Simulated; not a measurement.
# A breaking trace: apex to apex contact, between Pb (111) faces with pyramids, part 6 of 7

Wanted: the geometry, energy and conductance at each step of a pull.

DFT PBE, plane waves, PAW; relaxation of a junction, electrodes held but for their tips (the session's first sound run).

So far, conductance of the junction (G₀): step 3 (the open system, displacement 0 Å) 0.369; step 5 (displacement 0.3 Å) 0.195; step 7 (displacement 0.6 Å) 0.114; step 9 (displacement 0.9 Å) 0.0617; step 11 (displacement 1.2 Å) 0.0329.

**13. Transmission between the leads, box 30.4 Å, displacement 1.5 Å**

This step: DFT PBE, plane waves, PAW; transmission of a junction between electrodes.

The transmission is computed for this geometry in the same way.

Input file input.yaml:

```yaml
crystal:
  lattice:
    - [10.6702413281, 0.0, 0.0]
    - [5.3351206641, 9.2407000546, 0.0]
    - [0.0, 0.0, 30.4311490251]
  atoms:
    - { symbol: Pb, position: [0.722222222, 0.722222222, 0.0] }
    - { symbol: Pb, position: [0.722222222, 0.055555556, 0.0] }
    - { symbol: Pb, position: [0.722222222, 0.388888889, 0.0] }
    - { symbol: Pb, position: [0.055555556, 0.722222222, 0.0] }
    - { symbol: Pb, position: [0.0555555557, 0.0555555557, 0.0] }
    - { symbol: Pb, position: [0.0555555557, 0.3888888887, 0.0] }
    - { symbol: Pb, position: [0.388888889, 0.722222222, 0.0] }
    - { symbol: Pb, position: [0.3888888887, 0.0555555557, 0.0] }
    - { symbol: Pb, position: [0.388888889, 0.388888889, 0.0] }
    - { symbol: Pb, position: [0.8333333333, 0.8333333333, 0.095430897] }
    - { symbol: Pb, position: [0.833333333, 0.166666667, 0.095430897] }
    - { symbol: Pb, position: [0.833333333, 0.5, 0.095430897] }
    - { symbol: Pb, position: [0.166666667, 0.833333333, 0.095430897] }
    - { symbol: Pb, position: [0.1666666667, 0.1666666667, 0.095430897] }
    - { symbol: Pb, position: [0.166666667, 0.5, 0.095430897] }
    - { symbol: Pb, position: [0.5, 0.833333333, 0.095430897] }
    - { symbol: Pb, position: [0.5, 0.166666667, 0.095430897] }
    - { symbol: Pb, position: [0.5, 0.5, 0.095430897] }
    - { symbol: Pb, position: [0.9444444443, 0.9444444443, 0.190861794] }
    - { symbol: Pb, position: [0.944444444, 0.277777778, 0.190861794] }
    - { symbol: Pb, position: [0.9444444443, 0.6111111113, 0.190861794] }
    - { symbol: Pb, position: [0.277777778, 0.944444444, 0.190861794] }
    - { symbol: Pb, position: [0.277777778, 0.277777778, 0.190861794] }
    - { symbol: Pb, position: [0.277777778, 0.611111111, 0.190861794] }
    - { symbol: Pb, position: [0.6111111113, 0.9444444443, 0.190861794] }
    - { symbol: Pb, position: [0.611111111, 0.277777778, 0.190861794] }
    - { symbol: Pb, position: [0.611111111, 0.611111111, 0.190861794] }
    - { symbol: Pb, position: [0.3933369241, 0.3933369241, 0.2790383043] }
    - { symbol: Pb, position: [0.7133261518, 0.3933369241, 0.2790383043] }
    - { symbol: Pb, position: [0.3933369241, 0.7133261518, 0.2790383043] }
    - { symbol: Pb, position: [0.5, 0.5, 0.3576188169] }
    - { symbol: Pb, position: [0.5, 0.5, 0.5469502861] }
    - { symbol: Pb, position: [0.6066630759, 0.6066630759, 0.6255307987] }
    - { symbol: Pb, position: [0.2866738482, 0.6066630759, 0.6255307987] }
    - { symbol: Pb, position: [0.6066630759, 0.2866738482, 0.6255307987] }
    - { symbol: Pb, position: [0.388888889, 0.388888889, 0.713707309] }
    - { symbol: Pb, position: [0.388888889, 0.722222222, 0.713707309] }
    - { symbol: Pb, position: [0.3888888887, 0.0555555557, 0.713707309] }
    - { symbol: Pb, position: [0.722222222, 0.388888889, 0.713707309] }
    - { symbol: Pb, position: [0.722222222, 0.722222222, 0.713707309] }
    - { symbol: Pb, position: [0.722222222, 0.055555556, 0.713707309] }
    - { symbol: Pb, position: [0.0555555557, 0.3888888887, 0.713707309] }
    - { symbol: Pb, position: [0.055555556, 0.722222222, 0.713707309] }
    - { symbol: Pb, position: [0.0555555557, 0.0555555557, 0.713707309] }
    - { symbol: Pb, position: [0.5, 0.5, 0.809138206] }
    - { symbol: Pb, position: [0.5, 0.833333333, 0.809138206] }
    - { symbol: Pb, position: [0.5, 0.166666667, 0.809138206] }
    - { symbol: Pb, position: [0.833333333, 0.5, 0.809138206] }
    - { symbol: Pb, position: [0.8333333333, 0.8333333333, 0.809138206] }
    - { symbol: Pb, position: [0.833333333, 0.166666667, 0.809138206] }
    - { symbol: Pb, position: [0.166666667, 0.5, 0.809138206] }
    - { symbol: Pb, position: [0.166666667, 0.833333333, 0.809138206] }
    - { symbol: Pb, position: [0.1666666667, 0.1666666667, 0.809138206] }
    - { symbol: Pb, position: [0.611111111, 0.611111111, 0.904569103] }
    - { symbol: Pb, position: [0.6111111113, 0.9444444443, 0.904569103] }
    - { symbol: Pb, position: [0.611111111, 0.277777778, 0.904569103] }
    - { symbol: Pb, position: [0.9444444443, 0.6111111113, 0.904569103] }
    - { symbol: Pb, position: [0.9444444443, 0.9444444443, 0.904569103] }
    - { symbol: Pb, position: [0.944444444, 0.277777778, 0.904569103] }
    - { symbol: Pb, position: [0.277777778, 0.611111111, 0.904569103] }
    - { symbol: Pb, position: [0.277777778, 0.944444444, 0.904569103] }
    - { symbol: Pb, position: [0.277777778, 0.277777778, 0.904569103] }
kpoints:
  mp_grid: { grid: [4, 4, 1] }
scf:
  occupations: { method: fermi_dirac, width: 0.1 }
hamiltonian:
  xc: pbe
output:
  transmission:
    leads: [[53, 0]]
    e_range: [-0.42, 0.42]
    de: 0.035
    kmesh: [4, 4]
  write_potential: true
  write_density: true
  volumetric_format: npy
```

On the command line:

```sh
dft run input.yaml --threads 16 --pin off --max-ram 61440MiB --backend cuda --events-out ev --progress --plain --runs-dir out --max-vram 78GiB
```

Numbers of over 12 decimals in the logs are rounded to 6 here.

Log:

```text
[...]
Crystal: 62 atoms, lattice volume = 3000.526 Å³
Basis set: ecut = 420 eV, 58595 PW (Γ)
Bands: 521, of which v1, the nominal top of the filled ones, is band 434 counted from 1 (433 counted from 0)
Symmetry: 12 space group operations
[...]
k-points: 4 of 16
[...]
transmission: 152 of 152 steps passed
[...]
SCF converged after 8 iterations
[...]
--- Transmission ---
  basis      : 859 plane waves across, 38 finite elements along
  points     : 4, standing for a mesh of 4 x 4
  on the GPU : 4 of these points
[...]
filled         : 7.8 meV under the level at which it is neutral
    channels       : 1.206250e1 a spin
[...]
junction   : crystal 0 to crystal 0, -1.45 to 26.08 Å
    transmission   : 1.764070e-2 a spin
[...]
resistance     : 7.1817e-1 Ω µm² beyond half of each lead's own
```

Elapsed: 2.5 min, on 1 × NVIDIA GB200 with 16 threads of Arm Neoverse V2, shared host; peak memory 10 GiB.

The conductance is 0.0177 G₀. The conductance is 0.54 times that of the last run that gave one. The lead's Hamiltonian steps by 70.5 meV, which the program calls too much for a lead. The largest term of the program's error estimate is 83 %, from band edges of the leads and from resonances.

**14. Relaxing the junction, box 30.8 Å, displacement 1.9 Å**

This step: DFT PBE, plane waves, PAW; relaxation of a junction, electrodes held but for their tips.

The electrodes are moved to a displacement of 1.9 Å, starting from the last relaxed geometry, with the added length put in thirds behind each tip atom and into one gap between the tips; the free atoms then relax.

The cell differs from the one that the last finished run ended in (c 30.431 → 30.831 Å).

Input file input.yaml:

```yaml
crystal:
  lattice:
    - [10.6702413281, 0.0, 0.0]
    - [5.3351206641, 9.2407000546, 0.0]
    - [0.0, 0.0, 30.8311490251]
  atoms:
    - { symbol: Pb, position: [0.722222222, 0.722222222, 0.0] }
    - { symbol: Pb, position: [0.722222222, 0.055555556, 0.0] }
    - { symbol: Pb, position: [0.722222222, 0.388888889, 0.0] }
    - { symbol: Pb, position: [0.055555556, 0.722222222, 0.0] }
    - { symbol: Pb, position: [0.055555556, 0.055555556, 0.0] }
    - { symbol: Pb, position: [0.055555556, 0.388888889, 0.0] }
    - { symbol: Pb, position: [0.388888889, 0.722222222, 0.0] }
    - { symbol: Pb, position: [0.388888889, 0.055555556, 0.0] }
    - { symbol: Pb, position: [0.388888889, 0.388888889, 0.0] }
    - { symbol: Pb, position: [0.833333333, 0.833333333, 0.094192787] }
    - { symbol: Pb, position: [0.833333333, 0.166666667, 0.094192787] }
    - { symbol: Pb, position: [0.833333333, 0.5, 0.094192787] }
    - { symbol: Pb, position: [0.166666667, 0.833333333, 0.094192787] }
    - { symbol: Pb, position: [0.166666667, 0.166666667, 0.094192787] }
    - { symbol: Pb, position: [0.166666667, 0.5, 0.094192787] }
    - { symbol: Pb, position: [0.5, 0.833333333, 0.094192787] }
    - { symbol: Pb, position: [0.5, 0.166666667, 0.094192787] }
    - { symbol: Pb, position: [0.5, 0.5, 0.094192787] }
    - { symbol: Pb, position: [0.944444444, 0.944444444, 0.188385574] }
    - { symbol: Pb, position: [0.944444444, 0.277777778, 0.188385574] }
    - { symbol: Pb, position: [0.944444444, 0.611111111, 0.188385574] }
    - { symbol: Pb, position: [0.277777778, 0.944444444, 0.188385574] }
    - { symbol: Pb, position: [0.277777778, 0.277777778, 0.188385574] }
    - { symbol: Pb, position: [0.277777778, 0.611111111, 0.188385574] }
    - { symbol: Pb, position: [0.611111111, 0.944444444, 0.188385574] }
    - { symbol: Pb, position: [0.611111111, 0.277777778, 0.188385574] }
    - { symbol: Pb, position: [0.611111111, 0.611111111, 0.188385574] }
    - { symbol: Pb, position: [0.393336924, 0.393336924, 0.275418091] }
    - { symbol: Pb, position: [0.713326152, 0.393336924, 0.275418091] }
    - { symbol: Pb, position: [0.393336924, 0.713326152, 0.275418091] }
    - { symbol: Pb, position: [0.5, 0.5, 0.35730374] }
    - { symbol: Pb, position: [0.5, 0.5, 0.548503473] }
    - { symbol: Pb, position: [0.606663076, 0.606663076, 0.630389122] }
    - { symbol: Pb, position: [0.286673848, 0.606663076, 0.630389122] }
    - { symbol: Pb, position: [0.606663076, 0.286673848, 0.630389122] }
    - { symbol: Pb, position: [0.388888889, 0.388888889, 0.717421639] }
    - { symbol: Pb, position: [0.388888889, 0.722222222, 0.717421639] }
    - { symbol: Pb, position: [0.388888889, 0.055555556, 0.717421639] }
    - { symbol: Pb, position: [0.722222222, 0.388888889, 0.717421639] }
    - { symbol: Pb, position: [0.722222222, 0.722222222, 0.717421639] }
    - { symbol: Pb, position: [0.722222222, 0.055555556, 0.717421639] }
    - { symbol: Pb, position: [0.055555556, 0.388888889, 0.717421639] }
    - { symbol: Pb, position: [0.055555556, 0.722222222, 0.717421639] }
    - { symbol: Pb, position: [0.055555556, 0.055555556, 0.717421639] }
    - { symbol: Pb, position: [0.5, 0.5, 0.811614426] }
    - { symbol: Pb, position: [0.5, 0.833333333, 0.811614426] }
    - { symbol: Pb, position: [0.5, 0.166666667, 0.811614426] }
    - { symbol: Pb, position: [0.833333333, 0.5, 0.811614426] }
    - { symbol: Pb, position: [0.833333333, 0.833333333, 0.811614426] }
    - { symbol: Pb, position: [0.833333333, 0.166666667, 0.811614426] }
    - { symbol: Pb, position: [0.166666667, 0.5, 0.811614426] }
    - { symbol: Pb, position: [0.166666667, 0.833333333, 0.811614426] }
    - { symbol: Pb, position: [0.166666667, 0.166666667, 0.811614426] }
    - { symbol: Pb, position: [0.611111111, 0.611111111, 0.905807213] }
    - { symbol: Pb, position: [0.611111111, 0.944444444, 0.905807213] }
    - { symbol: Pb, position: [0.611111111, 0.277777778, 0.905807213] }
    - { symbol: Pb, position: [0.944444444, 0.611111111, 0.905807213] }
    - { symbol: Pb, position: [0.944444444, 0.944444444, 0.905807213] }
    - { symbol: Pb, position: [0.944444444, 0.277777778, 0.905807213] }
    - { symbol: Pb, position: [0.277777778, 0.611111111, 0.905807213] }
    - { symbol: Pb, position: [0.277777778, 0.944444444, 0.905807213] }
    - { symbol: Pb, position: [0.277777778, 0.277777778, 0.905807213] }
kpoints:
  mp_grid: { grid: [2, 2, 1] }
scf:
  occupations: { method: fermi_dirac, width: 0.1 }
hamiltonian:
  xc: pbe
relax:
  constraints:
    - { sites: [0, 1, 2, 3, 4, 5, 6, 7, 8, 9, 10, 11, 12, 13, 14, 15, 16, 17, 18, 19, 20, 21, 22, 23, 24, 25, 26, 35, 36, 37, 38, 39, 40, 41, 42, 43, 44, 45, 46, 47, 48, 49, 50, 51, 52, 53, 54, 55, 56, 57, 58, 59, 60, 61] }
  f_tol: 0.05
  max_steps: 45
```

Log:

```text
[...]
Crystal: 62 atoms, lattice volume = 3039.967 Å³
Basis set: ecut = 420 eV, 59389 PW (Γ), exchange–correlation on 144×144×432 points (8 copies of the dense FFT grid, shifted against one another)
Bands: 521, of which v1, the nominal top of the filled ones, is band 434 counted from 1 (433 counted from 0)
Symmetry: 12 space group operations
[...]
k-points: 2 of 4
[...]
- { symbol: Pb, position: [0.722222222, 0.388888889, 0.0] }
    - { symbol: Pb, position: [0.055556, 0.722222, 0.0] }
    - { symbol: Pb, position: [0.055556, 0.055556, 0.0] }
    - { symbol: Pb, position: [0.055556, 0.388889, 0.0] }
    - { symbol: Pb, position: [0.388889, 0.722222222, 0.0] }
    - { symbol: Pb, position: [0.388889, 0.055556, 0.0] }
[...]
- { symbol: Pb, position: [0.944444, 0.277778, 0.905807] }
    - { symbol: Pb, position: [0.277777778, 0.611111111, 0.905807] }
    - { symbol: Pb, position: [0.277778, 0.944444, 0.905807] }
    - { symbol: Pb, position: [0.277778, 0.277777778, 0.905807] }
[key lines of the parts left out:]
SCF converged after 4 iterations
```

It took 3.4 s on 1 × NVIDIA GB200 with 16 threads; peak memory 1.9 GiB; 8.7 s of CPU time.

The largest force component on a free atom ends at 0.050 eV/Å, under the limit of 0.05. The apex atoms end 6.15 Å apart.

**15. Transmission between the leads, box 30.8 Å, displacement 1.9 Å**

This step: DFT PBE, plane waves, PAW; transmission of a junction between electrodes.

The transmission is computed for this geometry in the same way.

Input file input.yaml:

```yaml
crystal:
  lattice:
    - [10.6702413281, 0.0, 0.0]
    - [5.3351206641, 9.2407000546, 0.0]
    - [0.0, 0.0, 30.8311490251]
  atoms:
    - { symbol: Pb, position: [0.722222222, 0.722222222, 0.0] }
    - { symbol: Pb, position: [0.722222222, 0.055555556, 0.0] }
    - { symbol: Pb, position: [0.722222222, 0.388888889, 0.0] }
    - { symbol: Pb, position: [0.055555556, 0.722222222, 0.0] }
    - { symbol: Pb, position: [0.0555555557, 0.0555555557, 0.0] }
    - { symbol: Pb, position: [0.0555555557, 0.3888888887, 0.0] }
    - { symbol: Pb, position: [0.388888889, 0.722222222, 0.0] }
    - { symbol: Pb, position: [0.3888888887, 0.0555555557, 0.0] }
    - { symbol: Pb, position: [0.388888889, 0.388888889, 0.0] }
    - { symbol: Pb, position: [0.8333333333, 0.8333333333, 0.094192787] }
    - { symbol: Pb, position: [0.833333333, 0.166666667, 0.094192787] }
    - { symbol: Pb, position: [0.833333333, 0.5, 0.094192787] }
    - { symbol: Pb, position: [0.166666667, 0.833333333, 0.094192787] }
    - { symbol: Pb, position: [0.1666666667, 0.1666666667, 0.094192787] }
    - { symbol: Pb, position: [0.166666667, 0.5, 0.094192787] }
    - { symbol: Pb, position: [0.5, 0.833333333, 0.094192787] }
    - { symbol: Pb, position: [0.5, 0.166666667, 0.094192787] }
    - { symbol: Pb, position: [0.5, 0.5, 0.094192787] }
    - { symbol: Pb, position: [0.9444444443, 0.9444444443, 0.188385574] }
    - { symbol: Pb, position: [0.944444444, 0.277777778, 0.188385574] }
    - { symbol: Pb, position: [0.9444444443, 0.6111111113, 0.188385574] }
    - { symbol: Pb, position: [0.277777778, 0.944444444, 0.188385574] }
    - { symbol: Pb, position: [0.277777778, 0.277777778, 0.188385574] }
    - { symbol: Pb, position: [0.277777778, 0.611111111, 0.188385574] }
    - { symbol: Pb, position: [0.6111111113, 0.9444444443, 0.188385574] }
    - { symbol: Pb, position: [0.611111111, 0.277777778, 0.188385574] }
    - { symbol: Pb, position: [0.611111111, 0.611111111, 0.188385574] }
    - { symbol: Pb, position: [0.3934227835, 0.3934227835, 0.2753647186] }
    - { symbol: Pb, position: [0.7131544331, 0.3934227835, 0.2753647186] }
    - { symbol: Pb, position: [0.3934227835, 0.7131544331, 0.2753647186] }
    - { symbol: Pb, position: [0.5, 0.5, 0.3531702798] }
    - { symbol: Pb, position: [0.5, 0.5, 0.5526369332] }
    - { symbol: Pb, position: [0.6065772165, 0.6065772165, 0.6304424944] }
    - { symbol: Pb, position: [0.2868455669, 0.6065772165, 0.6304424944] }
    - { symbol: Pb, position: [0.6065772165, 0.2868455669, 0.6304424944] }
    - { symbol: Pb, position: [0.388888889, 0.388888889, 0.717421639] }
    - { symbol: Pb, position: [0.388888889, 0.722222222, 0.717421639] }
    - { symbol: Pb, position: [0.3888888887, 0.0555555557, 0.717421639] }
    - { symbol: Pb, position: [0.722222222, 0.388888889, 0.717421639] }
    - { symbol: Pb, position: [0.722222222, 0.722222222, 0.717421639] }
    - { symbol: Pb, position: [0.722222222, 0.055555556, 0.717421639] }
    - { symbol: Pb, position: [0.0555555557, 0.3888888887, 0.717421639] }
    - { symbol: Pb, position: [0.055555556, 0.722222222, 0.717421639] }
    - { symbol: Pb, position: [0.0555555557, 0.0555555557, 0.717421639] }
    - { symbol: Pb, position: [0.5, 0.5, 0.811614426] }
    - { symbol: Pb, position: [0.5, 0.833333333, 0.811614426] }
    - { symbol: Pb, position: [0.5, 0.166666667, 0.811614426] }
    - { symbol: Pb, position: [0.833333333, 0.5, 0.811614426] }
    - { symbol: Pb, position: [0.8333333333, 0.8333333333, 0.811614426] }
    - { symbol: Pb, position: [0.833333333, 0.166666667, 0.811614426] }
    - { symbol: Pb, position: [0.166666667, 0.5, 0.811614426] }
    - { symbol: Pb, position: [0.166666667, 0.833333333, 0.811614426] }
    - { symbol: Pb, position: [0.1666666667, 0.1666666667, 0.811614426] }
    - { symbol: Pb, position: [0.611111111, 0.611111111, 0.905807213] }
    - { symbol: Pb, position: [0.6111111113, 0.9444444443, 0.905807213] }
    - { symbol: Pb, position: [0.611111111, 0.277777778, 0.905807213] }
    - { symbol: Pb, position: [0.9444444443, 0.6111111113, 0.905807213] }
    - { symbol: Pb, position: [0.9444444443, 0.9444444443, 0.905807213] }
    - { symbol: Pb, position: [0.944444444, 0.277777778, 0.905807213] }
    - { symbol: Pb, position: [0.277777778, 0.611111111, 0.905807213] }
    - { symbol: Pb, position: [0.277777778, 0.944444444, 0.905807213] }
    - { symbol: Pb, position: [0.277777778, 0.277777778, 0.905807213] }
kpoints:
  mp_grid: { grid: [4, 4, 1] }
scf:
  occupations: { method: fermi_dirac, width: 0.1 }
hamiltonian:
  xc: pbe
output:
  transmission:
    leads: [[53, 0]]
    e_range: [-0.42, 0.42]
    de: 0.035
    kmesh: [4, 4]
  write_potential: true
  write_density: true
  volumetric_format: npy
```

Log:

```text
[...]
Crystal: 62 atoms, lattice volume = 3039.967 Å³
Basis set: ecut = 420 eV, 59389 PW (Γ)
Bands: 521, of which v1, the nominal top of the filled ones, is band 434 counted from 1 (433 counted from 0)
Symmetry: 12 space group operations
[...]
k-points: 4 of 16
[...]
transmission: 156 of 156 steps passed
[...]
SCF converged after 8 iterations
[...]
--- Transmission ---
  basis      : 859 plane waves across, 39 finite elements along
  points     : 4, standing for a mesh of 4 x 4
  on the GPU : 4 of these points
[...]
filled         : 7.7 meV under the level at which it is neutral
    channels       : 1.206250e1 a spin
[...]
junction   : crystal 0 to crystal 0, -1.45 to 26.48 Å
    transmission   : 8.094053e-3 a spin
[...]
resistance     : 1.5658e0 Ω µm² beyond half of each lead's own
```

The job ended after 2.5 min (1 × NVIDIA GB200 with 16 threads; peak memory 9.9 GiB).

The conductance is 0.00812 G₀. The conductance is 0.46 times that of the last run that gave one. The lead's Hamiltonian steps by 69.8 meV, which the program calls too much for a lead. The largest term of the program's error estimate is 121 %, from band edges of the leads and from resonances.

[end of part 6 of 7]

[Logs are printed without paths, hosts, clocks, repeated set-up lines and the standing remarks that a program may print on its own settings, such as how far it seeks lower states.]

[Hosts, paths, dates, database ids (printed as entryN), source tags and the programs' standing remarks are cut or masked in the printed files.]
